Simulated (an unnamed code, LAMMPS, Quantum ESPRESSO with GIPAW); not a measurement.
# Melt-quench, DFT and GIPAW on a model phosphosilicate glass, part 2 of 3

LAMMPS, the unnamed code and Quantum ESPRESSO with GIPAW; PBE.

So far: A classical quench; DFT relaxation.

## (3) Electric field gradients

Nuclei with spin above ½ feel the field gradient, which sets the width and offset of their lines. It is a ground-state property, so one SCF run gives it.

This step: DFT, PBE, plane-wave PAW, default files, scalar-relativistic, field gradients, on the relaxed atoms.

The input, input.yaml:

```yaml
crystal:
  lattice:
    - [8.45682473, 0.13400594, -0.27554529]
    - [0.13400594, 8.10695502, 0.09716216]
    - [-0.27554529, 0.09716216, 8.12372474]
  atoms:
    - { symbol: P, position: [0.48450942, 0.56990762, 0.68723894] }
    - { symbol: P, position: [0.88775469, 0.77540732, 0.07898254] }
[... 34 atom lines left out ...]
    - { symbol: O, position: [0.85980349, 0.72471342, 0.71236974] }
    - { symbol: O, position: [0.3144832, 0.05212855, 0.13144134] }
    - { symbol: O, position: [0.76484913, 0.6441929, 0.05011329] }
    - { symbol: O, position: [0.59356507, 0.43412891, 0.17102701] }
    - { symbol: O, position: [0.05439262, 0.67435133, 0.10762142] }
    - { symbol: O, position: [0.87186526, 0.41416175, 0.71426881] }
  symmetry: { detect: false }
kpoints:
  mp_grid: { grid: [2, 2, 2] }
scf:
  occupations: { method: fixed }
hamiltonian:
  xc: pbe
output:
  forces: true
  stress: true
  efg: { quadrupole_moments_barn: { O: -0.02558 } }
  write_density: true
  write_potential: true
  elf: true
  volumetric_format: npy
```

Run with:

```
$ dft run input.yaml --threads 8 --pin off --max-ram 14336MiB --backend cpu --events-out ev --progress --plain --runs-dir out
```

The log of the run:

```text
[... set-up, SCF cycles and energies left out ...]
--- PAW observables at the nuclei: V_zz in 10²¹ V/m², potentials from the cell's mean, atoms counted from 1 ---
  atom   1  P  V_zz =    +1.344372   η = 0.9786   by run symmetry: not_imposed
            electrostatic potential = -1485.035545 V   contact ρ = none
  atom   2  P  V_zz =    +3.670669   η = 0.5811   by run symmetry: not_imposed
            electrostatic potential = -1485.446658 V   contact ρ = none
  atom   3  P  V_zz =    -5.923265   η = 0.3781   by run symmetry: not_imposed
            electrostatic potential = -1487.080588 V   contact ρ = none
  atom   4  P  V_zz =    -7.015044   η = 0.7688   by run symmetry: not_imposed
            electrostatic potential = -1486.784406 V   contact ρ = none
  atom   5  P  V_zz =    -7.330885   η = 0.4194   by run symmetry: not_imposed
            electrostatic potential = -1487.122384 V   contact ρ = none
  atom   6  P  V_zz =    +3.535518   η = 0.9223   by run symmetry: not_imposed
            electrostatic potential = -1485.710631 V   contact ρ = none
  atom   7  Si V_zz =    -1.857869   η = 0.2010   by run symmetry: not_imposed
            electrostatic potential = -1352.435171 V   contact ρ = none
  atom   8  Si V_zz =    -4.373791   η = 0.7157   by run symmetry: not_imposed
            electrostatic potential = -1353.627838 V   contact ρ = none
  atom   9  Si V_zz =    +4.008853   η = 0.4978   by run symmetry: not_imposed
            electrostatic potential = -1353.819698 V   contact ρ = none
  atom  10  Si V_zz =    -2.445978   η = 0.6505   by run symmetry: not_imposed
            electrostatic potential = -1353.572772 V   contact ρ = none
  atom  11  Si V_zz =    +3.100682   η = 0.5572   by run symmetry: not_imposed
            electrostatic potential = -1353.585693 V   contact ρ = none
  atom  12  Si V_zz =    -1.952665   η = 0.5694   by run symmetry: not_imposed
            electrostatic potential = -1353.892499 V   contact ρ = none
  atom  13  Si V_zz =    -5.605366   η = 0.2387   by run symmetry: not_imposed
            electrostatic potential = -1351.724836 V   contact ρ = none
  atom  14  O  V_zz =   +13.546293   η = 0.2252   by run symmetry: not_imposed   C_q = -8.3787 MHz
            electrostatic potential = -617.965459 V   contact ρ = none
  atom  15  O  V_zz =    +8.175565   η = 0.6359   by run symmetry: not_imposed   C_q = -5.0568 MHz
            electrostatic potential = -619.444874 V   contact ρ = none
  atom  16  O  V_zz =    +7.595579   η = 0.2357   by run symmetry: not_imposed   C_q = -4.6980 MHz
            electrostatic potential = -620.026360 V   contact ρ = none
  atom  17  O  V_zz =   +13.375685   η = 0.1190   by run symmetry: not_imposed   C_q = -8.2732 MHz
            electrostatic potential = -618.188308 V   contact ρ = none
  atom  18  O  V_zz =   +12.938564   η = 0.2446   by run symmetry: not_imposed   C_q = -8.0028 MHz
            electrostatic potential = -617.122358 V   contact ρ = none
  atom  19  O  V_zz =   +12.248546   η = 0.1189   by run symmetry: not_imposed   C_q = -7.5760 MHz
            electrostatic potential = -618.152354 V   contact ρ = none
  atom  20  O  V_zz =   +10.090913   η = 0.0782   by run symmetry: not_imposed   C_q = -6.2414 MHz
            electrostatic potential = -618.374785 V   contact ρ = none
  atom  21  O  V_zz =   +11.966837   η = 0.4046   by run symmetry: not_imposed   C_q = -7.4017 MHz
            electrostatic potential = -618.054144 V   contact ρ = none
  atom  22  O  V_zz =   +10.569364   η = 0.2162   by run symmetry: not_imposed   C_q = -6.5374 MHz
            electrostatic potential = -618.945270 V   contact ρ = none
  atom  23  O  V_zz =   +14.468176   η = 0.2814   by run symmetry: not_imposed   C_q = -8.9489 MHz
            electrostatic potential = -617.016828 V   contact ρ = none
  atom  24  O  V_zz =    +9.967745   η = 0.1940   by run symmetry: not_imposed   C_q = -6.1653 MHz
            electrostatic potential = -618.515411 V   contact ρ = none
  atom  25  O  V_zz =    +9.945200   η = 0.3375   by run symmetry: not_imposed   C_q = -6.1513 MHz
[...]
atom  26  O  V_zz =    +7.560041   η = 0.1328   by run symmetry: not_imposed   C_q = -4.6760 MHz
[...]
atom  27  O  V_zz =   +13.131113   η = 0.1300   by run symmetry: not_imposed   C_q = -8.1219 MHz
[...]
atom  28  O  V_zz =   +11.244973   η = 0.3875   by run symmetry: not_imposed   C_q = -6.9553 MHz
[...]
atom  29  O  V_zz =    +7.844779   η = 0.1494   by run symmetry: not_imposed   C_q = -4.8522 MHz
[...]
atom  30  O  V_zz =   +11.853049   η = 0.1122   by run symmetry: not_imposed   C_q = -7.3314 MHz
[...]
atom  31  O  V_zz =   +14.125794   η = 0.1856   by run symmetry: not_imposed   C_q = -8.7371 MHz
[...]
atom  32  O  V_zz =   +12.525014   η = 0.1000   by run symmetry: not_imposed   C_q = -7.7470 MHz
[...]
atom  33  O  V_zz =   +13.581822   η = 0.0645   by run symmetry: not_imposed   C_q = -8.4007 MHz
[...]
atom  34  O  V_zz =   +13.601038   η = 0.1083   by run symmetry: not_imposed   C_q = -8.4125 MHz
[...]
atom  35  O  V_zz =   +11.692461   η = 0.4225   by run symmetry: not_imposed   C_q = -7.2320 MHz
            electrostatic potential = -618.529348 V   contact ρ = none
  atom  36  O  V_zz =   +13.442967   η = 0.1489   by run symmetry: not_imposed   C_q = -8.3148 MHz
            electrostatic potential = -617.910679 V   contact ρ = none
  atom  37  O  V_zz =   +12.703594   η = 0.1751   by run symmetry: not_imposed   C_q = -7.8574 MHz
            electrostatic potential = -618.427495 V   contact ρ = none
  atom  38  O  V_zz =   +10.047502   η = 0.6990   by run symmetry: not_imposed   C_q = -6.2146 MHz
            electrostatic potential = -619.105678 V   contact ρ = none
  atom  39  O  V_zz =   +13.265608   η = 0.1756   by run symmetry: not_imposed   C_q = -8.2051 MHz
            electrostatic potential = -618.157366 V   contact ρ = none
  atom  40  O  V_zz =   +14.042345   η = 0.3696   by run symmetry: not_imposed   C_q = -8.6855 MHz
            electrostatic potential = -618.168830 V   contact ρ = none
  atom  41  O  V_zz =   +15.635565   η = 0.2526   by run symmetry: not_imposed   C_q = -9.6709 MHz
            electrostatic potential = -616.937679 V   contact ρ = none
  atom  42  O  V_zz =   +14.101334   η = 0.4768   by run symmetry: not_imposed   C_q = -8.7220 MHz
            electrostatic potential = -617.798890 V   contact ρ = none
--- Band table (eV; the first three rows and the last of 8) ---
[...]
```

The job ended after 23 s (8 threads of Arm Neoverse N1, shared host; peak memory 3.2 GiB).

The largest coupling is 9.7 MHz, on O41 (bridging P-O-P).

ELF in the bc plane at fractional x = 0.872, with atoms of P and Si and O within 0.2 Å of it. It is the smooth field of the valence electrons, not physical close to the nuclei.

Values, 12 rows by 16 columns, each cell a mean:
```
0.55 0.05 0.04 0.31 0.63 0.65 0.42 0.07 0.02 0.16 0.21 0.19 0.44 0.76 0.67 0.83
0.22 0.16 0.31 0.12 0.05 0.10 0.22 0.26 0.08 0.02 0.16 0.22 0.16 0.49 0.77 0.72
0.22 0.54 0.69 0.36 0.10 0.56 0.77 0.80 0.45 0.16 0.68 0.80 0.67 0.37 0.33 0.27
0.28 0.25 0.39 0.20 0.19 0.74 0.60 0.68 0.69 0.36 0.75 0.57 0.73 0.67 0.25 0.35
0.72 0.39 0.07 0.03 0.09 0.48 0.63 0.61 0.41 0.12 0.50 0.62 0.52 0.22 0.56 0.78
0.69 0.74 0.24 0.02 0.01 0.03 0.08 0.34 0.65 0.67 0.59 0.24 0.05 0.22 0.77 0.58
0.71 0.48 0.17 0.08 0.03 0.01 0.13 0.63 0.76 0.52 0.77 0.48 0.04 0.10 0.48 0.73
0.16 0.14 0.34 0.31 0.15 0.02 0.07 0.54 0.81 0.82 0.76 0.26 0.12 0.36 0.39 0.30
0.27 0.18 0.33 0.24 0.10 0.03 0.01 0.08 0.25 0.29 0.15 0.07 0.57 0.79 0.73 0.78
0.30 0.09 0.08 0.10 0.23 0.34 0.24 0.03 0.01 0.06 0.12 0.21 0.59 0.74 0.66 0.74
0.06 0.02 0.16 0.55 0.75 0.78 0.69 0.15 0.07 0.34 0.47 0.37 0.12 0.44 0.48 0.24
0.25 0.02 0.25 0.73 0.79 0.78 0.81 0.23 0.09 0.44 0.54 0.45 0.19 0.52 0.60 0.51
```
Columns run along b (8.1 Å), rows up along c (8.1 Å). Atoms in or near the plane, at fractional coordinates: P at (0.78, 0.08), Si at (0.04, 0.35), O at (0.58, 0.43), O at (0.98, 0.54), O at (0.87, 0.23), O at (0.72, 0.71), O at (0.41, 0.71).

Electrostatic potential energy in the bc plane at fractional x = 0.872, with atoms of P and Si and O within 0.2 Å of it. With pseudopotentials it is smooth inside the atoms' cores, unlike the true potential.

Ten even steps from '_' (-51 eV) to '@' (11 eV), each cell a mean:
```
@@@@@@@@@@@@%%##@@@@@@@@@@@@@@%%%%##**++::::**
@@@@@@@@@@@@@@@@@@@@@@@@@@@@@@@@@@%%%%++::::++
@@@@@@@@@@@@@@@@@@@@@@@@@@@@@@@@@@@@@@##====##
%%@@@@@@@@@@@@@@@@@@@@@@@@@@@@@@@@@@@@%%####%%
%%%%@@@@@@@@@@@@%%**##@@@@@@@@%%####%%%%##****
##%%@@@@@@@@@@%%==..::**%%%%%%++::::++##++--==
##%%@@@@@@@@@@%%--__..==******--__..==##++--==
##%%@@@@@@@@@@@@**----==--..--==----**%%**++**
**%%@@@@@@@@@@@@@@%%##++______++##%%@@%%%%##++
::**@@@@@@@@@@@@@@@@%%++..__..++%%@@@@@@%%==..
..++@@@@@@@@@@@@@@@@@@##++--++##%%@@@@@@%%--__
--**%%@@@@@@@@@@@@@@@@%%==::==%%@@@@@@@@@@**--
==++**%%@@@@@@@@@@@@@@##::__::##@@@@@@@@@@%%**
____::**%%@@@@@@@@@@@@%%--..--%%@@@@@@@@@@##==
____..++%%@@@@@@@@@@@@@@%%**##@@@@@@@@@@%%##::
____::**%%@@@@@@@@@@@@@@@@@@@@@@@@@@@@##****--
==--++##%%@@@@@@@@@@@@@@@@@@@@@@@@@@##--::--**
####%%%%@@@@@@@@@@@@@@@@@@@@@@@@@@%%**::__::##
@@%%@@@@@@@@@@@@@@@@@@@@@@@@@@%%##**++--::++%%
@@@@@@@@@@@@%%%%@@@@@@@@@@@@@@##==....--**%%@@
@@@@@@@@@@%%++==**@@@@@@@@@@%%**::____..**%%@@
@@@@@@@@@@##--::==@@@@@@@@@@%%##::____..**%%@@
@@@@@@@@@@%%==--++@@@@@@@@@@@@%%++::..--++**@@
```
Columns run along b (8.1 Å; values clipped at the 3rd and 97th percentile), rows up along c (8.1 Å). Atoms in or near the plane, at fractional coordinates: P at (0.78, 0.08), Si at (0.04, 0.35), O at (0.58, 0.43), O at (0.98, 0.54), O at (0.87, 0.23), O at (0.72, 0.71), O at (0.41, 0.71).

## (4) The SCF step for GIPAW

gipaw.x reads the ground state of pw.x, so the SCF is repeated there with files that carry the core reconstruction and a tight threshold. One k-point at (¼, ¼, ¼) stands for the zone, which converges faster than Γ at the same cost.

A patched development version of Quantum ESPRESSO. The PAW files were made with ld1.x from the pslibrary 1.0.0 recipes, with GIPAW reconstruction switched on.

The input, scf.in:

```
&control
  calculation = 'scf'
  prefix = 'x'
  outdir = './tmp/'
  pseudo_dir = './'
/
&system
  ibrav = 0
  nat = 42
  ntyp = 3
  ecutwfc = 50
  ecutrho = 330
  nbnd = 116
  nosym = .true.
/
&electrons
  conv_thr = 1.0d-09
  mixing_beta = 0.7
  electron_maxstep = 100
/
ATOMIC_SPECIES
  P 30.974 P.pbe-n-kjpaw_psl.1.0.0-gipaw.UPF
  Si 28.085 Si.pbe-n-kjpaw_psl.1.0.0-gipaw.UPF
  O 15.999 O.pbe-n-kjpaw_psl.1.0.0-gipaw.UPF
CELL_PARAMETERS angstrom
  8.45682473 0.13400594 -0.27554529
  0.13400594 8.10695502 0.09716216
  -0.27554529 0.09716216 8.12372474
ATOMIC_POSITIONS crystal
  P 0.48450942 0.56990762 0.68723894
  P 0.88775469 0.77540732 0.07898254
  P 0.70142374 0.27524088 0.13120987
  P 0.82977432 0.57583922 0.60223747
  P 1.03664254 0.30586763 0.75332290
  P 0.21384594 0.67318539 0.22768184
  Si 0.94909726 0.92311264 0.72698489
  Si 0.24580362 0.38125201 0.47209704
  Si 0.30837986 0.91324582 0.67412719
  Si 0.24751063 0.06461239 0.31747624
  Si 0.88299057 0.03841861 0.35293562
  Si 0.45853230 1.00554540 0.02284315
  Si 0.55550957 0.61897947 0.06860002
  O 0.34926473 0.61064550 0.12817454
  O 0.30793378 0.26324295 0.33675876
  O 0.87872715 0.57564430 0.43292174
  O 0.58675655 0.15366905 0.03387314
  O 0.38321638 0.42908057 0.62089112
  O 0.10206352 0.30999716 0.57196986
  O 0.40115264 -0.00242524 0.82821429
  O 0.73838181 0.17886993 0.30592707
  O 0.05374712 0.10022683 0.31140924
  O 0.63646913 0.55655894 0.59163276
  O 0.13344938 0.85638271 0.71296431
  O 0.32442902 0.02401974 0.51200013
  O 0.84357875 0.30725317 1.04399116
  O 0.18839940 0.55367090 0.37458066
  O 0.86229154 -0.02108648 0.54066869
  O 0.14669727 0.37581811 0.87775293
  O 0.22521341 0.83736000 0.30780919
  O 0.98177963 0.12831066 0.77686073
  O 0.40647301 0.73704832 0.63649553
  O 0.85076005 0.87483018 0.23270854
  O 0.51587238 0.55200781 0.87359548
  O 0.53882803 0.82442192 0.07851125
  O 0.90453112 0.90048571 0.93622355
  O 0.85980349 0.72471342 0.71236974
  O 0.31448320 0.05212855 0.13144134
  O 0.76484913 0.64419290 0.05011329
  O 0.59356507 0.43412891 0.17102701
  O 0.05439262 0.67435133 0.10762142
  O 0.87186526 0.41416175 0.71426881
K_POINTS crystal
  1
  0.25 0.25 0.25 1
```

Run with:

```
$ mpirun -np 8 pw.x -in scf.in > scf.out
```

The log of the run:

```text
bravais-lattice index     =            0
     lattice parameter (alat)  =      15.9916  a.u.
     unit-cell volume          =    3752.7948 (a.u.)^3
     number of atoms/cell      =           42
     number of atomic types    =            3
     number of electrons       =       232.00
     number of Kohn-Sham states=          116
     kinetic-energy cutoff     =      50.0000  Ry
     charge density cutoff     =     330.0000  Ry
     scf convergence threshold =      1.0E-09
     mixing beta               =       0.7000
     number of iterations used =            8  plain     mixing
     Exchange-correlation= SLA-PW-PBX-PBC
                           (   1   4   3   4   0   0   0)
[...]
P                 5.00    30.97400     P ( 1.00)
     Si                4.00    28.08500     Si( 1.00)
     O                 6.00    15.99900     O ( 1.00)

     No symmetry found
[...]
number of k points=     1
[...]
Dense  grid:   379875 G-vectors     FFT dimensions: (  96,  90,  90)

     Smooth grid:   179249 G-vectors     FFT dimensions: (  72,  72,  72)

     Check: negative core charge=   -0.000003

     Initial potential from superposition of free atoms

     starting charge     231.9951, renormalised to     232.0000
     Starting wfcs are  168 randomized atomic wfcs

     Self-consistent Calculation

     iteration #  1     ecut=    50.00 Ry     beta= 0.70
     Davidson diagonalization with overlap
     ethr =  1.00E-02,  avg # of iterations =  2.0

     total energy              =   -1860.78641660 Ry
     estimated scf accuracy    <      14.49525988 Ry

     iteration #  2     ecut=    50.00 Ry     beta= 0.70
     Davidson diagonalization with overlap
     ethr =  6.25E-03,  avg # of iterations =  7.0

     total energy              =   -1870.11252211 Ry
     estimated scf accuracy    <       5.35249754 Ry

     iteration #  3     ecut=    50.00 Ry     beta= 0.70
     Davidson diagonalization with overlap
     ethr =  2.31E-03,  avg # of iterations =  2.0

     total energy              =   -1870.27642592 Ry
     estimated scf accuracy    <       1.63793497 Ry

     iteration #  4     ecut=    50.00 Ry     beta= 0.70
     Davidson diagonalization with overlap
     ethr =  7.06E-04,  avg # of iterations =  8.0

     total energy              =   -1871.37134331 Ry
     estimated scf accuracy    <       0.38333476 Ry

     iteration #  5     ecut=    50.00 Ry     beta= 0.70
     Davidson diagonalization with overlap
     ethr =  1.65E-04,  avg # of iterations =  6.0

     total energy              =   -1871.53977380 Ry
     estimated scf accuracy    <       0.20353189 Ry

     iteration #  6     ecut=    50.00 Ry     beta= 0.70
     Davidson diagonalization with overlap
     ethr =  8.77E-05,  avg # of iterations =  9.0

     total energy              =   -1871.57296049 Ry
     estimated scf accuracy    <       0.99611750 Ry

[...]
total energy              =   -1871.49550265 Ry
[...]
iteration # 28     ecut=    50.00 Ry     beta= 0.70
     Davidson diagonalization with overlap
     ethr =  7.07E-13,  avg # of iterations =  8.0

     total energy              =   -1871.49550265 Ry
     estimated scf accuracy    <          1.5E-09 Ry

     iteration # 29     ecut=    50.00 Ry     beta= 0.70
     Davidson diagonalization with overlap
     ethr =  6.35E-13,  avg # of iterations =  2.0

     total energy              =   -1871.49550265 Ry
     estimated scf accuracy    <          2.5E-09 Ry

     iteration # 30     ecut=    50.00 Ry     beta= 0.70
     Davidson diagonalization with overlap
     ethr =  6.35E-13,  avg # of iterations =  2.0

     End of self-consistent calculation
     [one-electron energies left out]

!    total energy              =   -1871.49550265 Ry
     total all-electron energy =    -12533.456941 Ry
     estimated scf accuracy    <          7.4E-10 Ry

     The total energy is the sum of the following terms:
     one-electron contribution =    -636.86674236 Ry
     hartree contribution      =     443.93265582 Ry
     xc contribution           =    -290.81724948 Ry
     ewald contribution        =    -609.34097218 Ry
     one-center paw contrib.   =    -778.40319445 Ry

     convergence has been achieved in  30 iterations
[...]
JOB DONE.
```

(Part 2 of 3 ends here.)

[Banner, clock, file and message-heading lines were taken out of the pw.x and gipaw.x logs.]

[Logs are printed without paths, hosts, clocks, repeated set-up lines and the standing remarks that a program may print on its own settings, such as how far it seeks lower states.]

[Hosts, paths, dates, database ids (printed as entryN), source tags and the programs' standing remarks are cut or masked in the printed files.]

[Where a shifted k mesh is named, it is that of the shielding runs; field gradients and relaxations by the unnamed code can have run on the unshifted mesh.]

[This study's Quantum ESPRESSO runs used a patched development version (8.0dev).]
